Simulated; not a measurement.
## Charge state −1 of Se_i (6-fold void) in CdSe (P6_3mc)

One charge state (−1) of a self-interstitial in CdSe (P6_3mc), run in a cell of 72 host atoms with 1 Se put in.

Calculated with an electronic-structure code; plane-wave PAW DFT, r2SCAN; relaxation and single points of a defect supercell at fixed charge in a uniform background.

### 1. Starting point

The cell holds 73 atoms: 36 Cd and 37 Se. Cell: a = 13.023 Å, b = 13.023 Å, c = 14.159 Å, α = 90.0°, β = 90.0°, γ = 120.0°. It derives from CdSe (space group P6_3mc). Nearest the centre at fractional (0.667, 0.667, 0.344): Se73 at 0.00 Å, Cd66 at 2.84 Å, Se68 at 2.84 Å, Se44 at 2.84 Å, Cd42 at 2.84 Å, Cd34 at 2.84 Å, Se36 at 2.84 Å, Se67 at 3.34 Å. The cell carries charge −1.

As a file:

```xyz
73
Lattice="13.0227 0.0000 0.0000 -6.5113 11.2780 0.0000 0.0000 0.0000 14.1593" Properties=species:S:1:pos:R:3 pbc="T T T"
Cd    0.0000    2.5062    0.0004
Cd    2.1704    1.2531    3.5402
Se    0.0000    2.5062    2.6615
Se    2.1704    1.2531    6.2014
Cd    0.0000    2.5062    7.0801
Cd    2.1704    1.2531   10.6199
Se    0.0000    2.5062    9.7412
Se    2.1704    1.2531   13.2810
Cd   -2.1704    6.2655    0.0004
Cd    0.0000    5.0124    3.5402
Se   -2.1704    6.2655    2.6615
Se    0.0000    5.0124    6.2014
Cd   -2.1704    6.2655    7.0801
Cd    0.0000    5.0124   10.6199
Se   -2.1704    6.2655    9.7412
Se    0.0000    5.0124   13.2810
Cd   -4.3409   10.0249    0.0004
Cd   -2.1704    8.7718    3.5402
Se   -4.3409   10.0249    2.6615
Se   -2.1704    8.7718    6.2014
Cd   -4.3409   10.0249    7.0801
Cd   -2.1704    8.7718   10.6199
Se   -4.3409   10.0249    9.7412
Se   -2.1704    8.7718   13.2810
Cd    4.3409    2.5062    0.0004
Cd    6.5113    1.2531    3.5402
Se    4.3409    2.5062    2.6615
Se    6.5113    1.2531    6.2014
Cd    4.3409    2.5062    7.0801
Cd    6.5113    1.2531   10.6199
Se    4.3409    2.5062    9.7412
Se    6.5113    1.2531   13.2810
Cd    2.1704    6.2655    0.0004
Cd    4.3409    5.0124    3.5402
Se    2.1704    6.2655    2.6615
Se    4.3409    5.0124    6.2014
Cd    2.1704    6.2655    7.0801
Cd    4.3409    5.0124   10.6199
Se    2.1704    6.2655    9.7412
Se    4.3409    5.0124   13.2810
Cd    0.0000   10.0249    0.0004
Cd    2.1704    8.7718    3.5402
Se    0.0000   10.0249    2.6615
Se    2.1704    8.7718    6.2014
Cd    0.0000   10.0249    7.0801
Cd    2.1704    8.7718   10.6199
Se    0.0000   10.0249    9.7412
Se    2.1704    8.7718   13.2810
Cd    8.6818    2.5062    0.0004
Cd   10.8522    1.2531    3.5402
Se    8.6818    2.5062    2.6615
Se   10.8522    1.2531    6.2014
Cd    8.6818    2.5062    7.0801
Cd   10.8522    1.2531   10.6199
Se    8.6818    2.5062    9.7412
Se   10.8522    1.2531   13.2810
Cd    6.5113    6.2655    0.0004
Cd    8.6818    5.0124    3.5402
Se    6.5113    6.2655    2.6615
Se    8.6818    5.0124    6.2014
Cd    6.5113    6.2655    7.0801
Cd    8.6818    5.0124   10.6199
Se    6.5113    6.2655    9.7412
Se    8.6818    5.0124   13.2810
Cd    4.3409   10.0249    0.0004
Cd    6.5113    8.7718    3.5402
Se    4.3409   10.0249    2.6615
Se    6.5113    8.7718    6.2014
Cd    4.3409   10.0249    7.0801
Cd    6.5113    8.7718   10.6199
Se    4.3409   10.0249    9.7412
Se    6.5113    8.7718   13.2810
Se    4.3409    7.5187    4.8708
```

The host's dielectric constants go in as inputs: (8.02, 8.02, 8.09) for the electrons alone, (11.43, 11.43, 12.09) with the ions, computed on the host (DFPT, PBEsol, on the r2SCAN cell), and a cell off the functional's own equilibrium shifts the ionic part.

The cell's shortest repeat is 13.0 Å.

Spin is on, and the cell's moment is fixed at 1 μB.

### 2. Relaxation, r2SCAN

Each atom starts 0.05 Å or so off its site in a random direction: a symmetric start keeps its symmetry, and would miss off-centre moves and Jahn–Teller distortions. Forces are taken at one point at (¼, ¼, ¼). The cell holds 1 electron more than the neutral one, with a uniform background that keeps it neutral on the whole. The electron count is odd, so at least one spin is unpaired; this run locks the moment at 1 μB.

qm1_M1.relax/input.yaml

```yaml
crystal:
  lattice:
    - [4.34089839, 0.0, 0.0]
    - [-2.17044919, 3.75932828, 0.0]
    - [0.0, 0.0, 7.07966347]
  atoms:
    - { symbol: Cd, position: [0.33333333, 0.66666667, 5.722e-05] }
    - { symbol: Cd, position: [0.66666667, 0.33333333, 0.50005722] }
    - { symbol: Se, position: [0.33333333, 0.66666667, 0.37594278] }
    - { symbol: Se, position: [0.66666667, 0.33333333, 0.87594278] }
  supercell: [3, 3, 2]
  defects:
    - { interstitial: { symbol: Se, position: [0.666667, 0.666667, 0.344] } }
total_charge: -1
basis:
  ecutwfc: 500
  xc_grid: 2
hamiltonian:
  xc: r2scan
  pseudopotentials: { kind: paw, paw: { folder: soft_1 } }
kpoints:
  mp_grid: { grid: [1, 1, 1], shift: [0.25, 0.25, 0.25] }
magnetization:
  spin_polarized: true
  initial_magnetization: 1
  spin_locking: { lock_magnetization: hard }
scf:
  occupations: { method: fixed }
  max_iter: 80
output:
  forces: true
  charged_corrections:
    epsilon: [8.02, 8.02, 8.09]
    static_epsilon: [11.43, 11.43, 12.09]
relax:
  f_tol: 0.02
  max_steps: 80
  random_displacement: { amplitude: 0.05, seed: 6054 }
checkpoint:
  write: "../qm1_M1.relax.run"
  compress: false
  write_wavefunctions: true
  write_every: 100000
```

Command:

```bash
$ dft run input.yaml --threads 32 --pin off --max-ram 56524MiB --backend cuda --events-out ev --progress --plain --runs-dir out --max-vram 78GiB
```

The program printed:

```text
[... repeated set-up lines and file paths are left out, and long positions are rounded to six places ...]
Warning: This run holds its total moment fixed (magnetization.spin_locking.lock_magnetization: hard) and mixes its density by anderson or broyden (scf.mixing.algorithm, typed or taken by auto). Slabs  [...]
Engine: dft, aarch64-unknown-linux-gnu
[...]
Pseudopotential: Cd, paw, valence charge 20, recommended cutoff 500 eV (meta_gga), soft_1/Cd.paw
Pseudopotential: Se, paw, valence charge 16, recommended cutoff 500 eV (meta_gga), soft_1/Se.paw
Functional definition: r2SCAN
[...]
Crystal: 73 atoms, lattice volume = 2079.577 Å³
Basis set: ecut = 500 eV, 52785 PW (Γ), exchange–correlation on 192×192×216 points (8 copies of the dense FFT grid, shifted against one another)
Bands: 789, of which v1, the nominal top of the filled ones, is band 657 counted from 1 (656 counted from 0)
[...]
SCF 6 converged in 8 iterations: F = -500393.406820 eV  dr2 = 9.84e-6
[...]
relax step   7: F+E_penalty+E_count = -500393.45205579 eV  Δ(F+E_penalty+E_count) = -4.524e-2 eV  max|allowed force component| = 1.663e-1 eV/Å  Δτ_max = 0.2000 Å  (9 SCF iters, dr2 threshold 9.65e-6 e [...]
[... the SCF cycles and remarks between the steps are left out from here to the last step ...]
relax step  10: F+E_penalty+E_count = -500393.58906517 eV  Δ(F+E_penalty+E_count) = -4.280e-2 eV  max|allowed force component| = 1.568e-1 eV/Å  Δτ_max = 0.1931 Å  (8 SCF iters, dr2 threshold 1.98e-5 e [...]
[...]
relax step  13: F+E_penalty+E_count = -500393.62700616 eV  Δ(F+E_penalty+E_count) = -2.858e-3 eV  max|allowed force component| = 6.990e-2 eV/Å  Δτ_max = 0.0831 Å  (10 SCF iters, dr2 threshold 5.18e-7  [...]
[...]
SCF 15 converged in 3 iterations: F = -500393.631878 eV  dr2 = 3.22e-8
[...]
SCF converged after 2 iterations
[...]
```

The job ended after 54 s (1 × NVIDIA GB200 with 32 threads of Arm Neoverse V2, shared host; peak memory 6.7 GiB).

The steps of the relaxation:

```
step  energy less that of the first step (eV)  largest force component (eV/Å)
   1                                   0.0000                          1.6153
   2                                  -1.1363                          0.5143
   3                                  -1.4751                          0.4003
   4                                  -1.5600                          0.2344
   5                                  -1.5730                          0.2189
   6                                  -1.5922                          0.1467
   7                                  -1.6374                          0.1663
   8                                  -1.6896                          0.1544
   9                                  -1.7316                          0.1517
  10                                  -1.7744                          0.1568
  11                                  -1.7936                          0.1963
  12                                  -1.8095                          0.0668
  13                                  -1.8124                          0.0699
  14                                  -1.8172                          0.0158
  15                                  -1.8172                          0.0158
```

The atoms that moved most (Å, from the sites as typed, ahead of the random displacement, the mean shift of all atoms taken out):

```csv
atom,dx,dy,dz,length
Se68,0.175,0.052,1.170,1.184
Se73,0.764,0.494,0.193,0.930
Cd66,0.035,0.027,-0.441,0.443
Se67,-0.013,0.138,-0.337,0.364
Cd70,-0.011,-0.029,-0.334,0.336
Cd42,0.315,-0.003,0.109,0.334
Se59,0.105,-0.071,-0.307,0.332
Cd65,-0.034,0.031,-0.312,0.315
```

The largest force component ends at 0.0158 eV/Å, within the tolerance of 0.02 eV/Å. The energy fell by 1.82 eV, counted from the randomly displaced start.

Neighbours of Se73 at the end:

| atom | distance (Å) |
| --- | --- |
| Cd66 | 2.561 |
| Cd69 | 2.882 |
| Se68 | 2.913 |
| Cd61 | 3.025 |
| Cd42 | 3.071 |
| Cd34 | 3.157 |
| Se44 | 3.474 |
| Se36 | 3.497 |

### 3. Single point on the relaxed structure

Defect states can disperse in a cell of this size, so the energy is taken again at a 2×2×2 shifted mesh, on the relaxed structure. This run also reports how far each state near the gap is spread, and the spin density at the nuclei.

The sampling is now a 2×2×2 shifted mesh.

qm1_M1.point/input.yaml

```yaml
crystal:
  checkpoint: "../qm1_M1.relax.run"
  host: checkpoint
total_charge: -1
basis:
  ecutwfc: 500
  xc_grid: 2
hamiltonian:
  xc: r2scan
  pseudopotentials: { kind: paw, paw: { folder: soft_1 } }
kpoints:
  mp_grid: { grid: [2, 2, 2], shift: [0.5, 0.5, 0.5] }
magnetization:
  spin_polarized: true
  initial_magnetization: 1
  spin_locking: { lock_magnetization: hard }
scf:
  occupations: { method: fermi_dirac, width: 0.01 }
  max_iter: 80
output:
  forces: true
  eigenvalues: true
  charged_corrections:
    epsilon: [8.02, 8.02, 8.09]
    static_epsilon: [11.43, 11.43, 12.09]
    defect_position: [0.666667, 0.666667, 0.344]
  eigenstates: { localisation: true }
  populations: true
  efg: {}
checkpoint:
  read: "../qm1_M1.relax.run"
  write: "../qm1_M1.point.run"
  compress: false
  write_wavefunctions: false
  write_every: 100000
```

The program printed:

```text
[...]
crystal.checkpoint: the structure is that of <dir>, a `relax` run, at its step 15: its result, under r2scan at a charge of -1 e; 73 atoms read, 0 with a starting moment; crystal.structure_sha256 for t [...]
Cd: output.efg is read without spin–orbit coupling, which moves field gradients at and beside such atoms by some per cent and up to a factor of two; PAW files take it under magnetization.noncollinear  [...]
[...]
Crystal: 73 atoms, lattice volume = 2079.577 Å³
Basis set: ecut = 500 eV, 52785 PW (Γ), exchange–correlation on 192×192×216 points (8 copies of the dense FFT grid, shifted against one another)
[...]
k-points: 4 of 8 (time reversal used)
[...]
SCF iter   1: F=—  HF=-500392.725896 eV  |F-HF|=—  |Δ(HF+E_count)|=         —  Δρ=3.72e-4 (↑3.58e-4 ↓3.72e-4)  dr2=1.31e-2  dr2_τ=4.81e-5  dr2_m=2.66e-5  M=1.000 μB ∫|m|=1.182 μB  β_m=1.20  ethr=1.05e [...]
[...]
SCF 1 converged in 10 iterations: F = -500392.753098 eV  dr2 = 3.14e-8
[...]
SCF converged after 10 iterations
[...]
--- Löwdin populations: 73 sites ---
[...]
spilling = 0.004961 (of n_electrons = 1313.000000)
[...]
```

Wall time 27 s (1 × NVIDIA GB200 with 32 threads); peak memory 8.6 GiB; 6.7 min of CPU time.

Under r2SCAN at a 2×2×2 shifted mesh the largest force component on this structure is 0.04 eV/Å.

From eigenstates.tsv, first k-point; energies on the run's zero. The participation number counts the atoms that a state is spread over, of 73; bands count from 0.

```csv
spin,band,energy (eV),occupation,participation,largest share on,share
down,650,6.390,1.00,48.6,Se63,0.04
down,651,6.427,1.00,45.0,Se68,0.05
down,652,6.554,1.00,41.3,Se68,0.07
down,653,6.602,1.00,31.2,Se68,0.09
down,654,7.041,1.00,9.3,Se73,0.26
down,655,7.250,1.00,5.6,Se73,0.38
down,656,8.438,0.00,5.6,Se73,0.31
down,657,9.141,0.00,69.6,Se73,0.02
down,658,9.649,0.00,58.3,Cd13,0.03
down,659,9.719,0.00,60.2,Cd5,0.03
down,660,9.932,0.00,62.6,Cd1,0.03
up,651,6.408,1.00,43.3,Se71,0.05
up,652,6.531,1.00,42.8,Se68,0.06
up,653,6.579,1.00,39.2,Se71,0.07
up,654,6.950,1.00,9.7,Se73,0.26
up,655,7.149,1.00,5.9,Se73,0.37
up,656,7.695,1.00,5.2,Se73,0.31
up,657,9.116,0.00,70.6,Cd5,0.02
up,658,9.645,0.00,58.3,Cd13,0.03
up,659,9.711,0.00,59.9,Cd5,0.03
up,660,9.925,0.00,63.0,Cd1,0.03
up,661,10.095,0.00,59.3,Cd42,0.03
```

Under r2SCAN at the first k-point of a 2×2×2 shifted mesh, the highest filled state is spin up, spread over 5 of 73 atoms, and the lowest empty one, 0.74 eV above it, is spin down, spread over 6 of 73 atoms.

The largest moments in the atoms' spheres: Se73 0.26, Se68 0.24, Se23 0.05, Se67 0.02, Se35 0.01, Se59 0.01 μB.

Contact couplings A = (2/3) μ0 ge μB gN μN ρs / (2S h), for each element's most abundant magnetic isotope:

```
atom  isotope  distance from the centre (Å)  contact spin density (e/Å³)  A (MHz)
Se68     77Se                          3.67                         2.13    269.8
Se73     77Se                          0.93                         1.88    239.1
Se23     77Se                          7.20                         1.50    190.5
Cd66    111Cd                          3.11                       -0.594     83.9
Cd69    111Cd                          3.25                       -0.520     73.4
Se35     77Se                          3.29                        0.447     56.7
Cd61    111Cd                          3.31                       -0.383     54.0
Se67     77Se                          3.68                        0.418     53.1
 Cd6    111Cd                          8.83                        0.289    -40.7
Cd70    111Cd                          5.96                       -0.253     35.7
```

### 4. Outcome

| Quantity | Value |
| --- | --- |
| charge | −1 |
| total moment | 1.00 μB, locked in the input |
| energy gained in the first finished relaxation of this state as set up | 1.82 eV, from the start as set up |
| largest displacement from the places given at the start | 1.18 Å |
| neighbours of Se73 | Cd 2.56, Cd 2.88, Se 2.91, Cd 3.03, Cd 3.07, Cd 3.16 Å |
| highest filled state at the first k-point | spin up, spread over 5 of 73 atoms |
| lowest empty state at the first k-point | 0.74 eV above it, spin down, spread over 6 of 73 atoms |
| largest moment in an atom's sphere | 0.26 μB on Se73; 1 other comes within a tenth of that |
| largest contact hyperfine coupling | 270 MHz (77Se, Se68) |

**Reading.** At charge −1 the cell relaxes by 1.82 eV from its start (a figure that depends in part on that start) in its first finished relaxation; after the last one (r2SCAN) atoms stand up to 1.18 Å from the places given at the start; at the first k-point the highest filled state is spread over 5 of 73 atoms and the lowest empty one lies 0.74 eV above it. The energy fell by 1.817 eV from the randomly displaced start; against the sites as typed, Se68 ends farthest off, by 1.18 Å, once the mean shift is taken out. Se73 ends 0.93 Å from where it was put, so the defect's name tells the start alone. Keep in mind: r2SCAN makes the gap too small and tends to spread out bound carriers; spin–orbit coupling, which can matter with heavy atoms, is left out.

[Logs are printed without paths, hosts, clocks, repeated set-up lines and the standing remarks that a program may print on its own settings, such as how far it seeks lower states.]

[Hosts, paths, dates, database ids (printed as entryN), source tags and the programs' standing remarks are cut or masked in the printed files.]

[A defect's name tells the site on which it was built; relaxed atoms can leave that site.]

[For some hosts the program warned that the k-mesh of the response run may be too coarse for force constants and the static dielectric constant; such warnings are not shown here.]
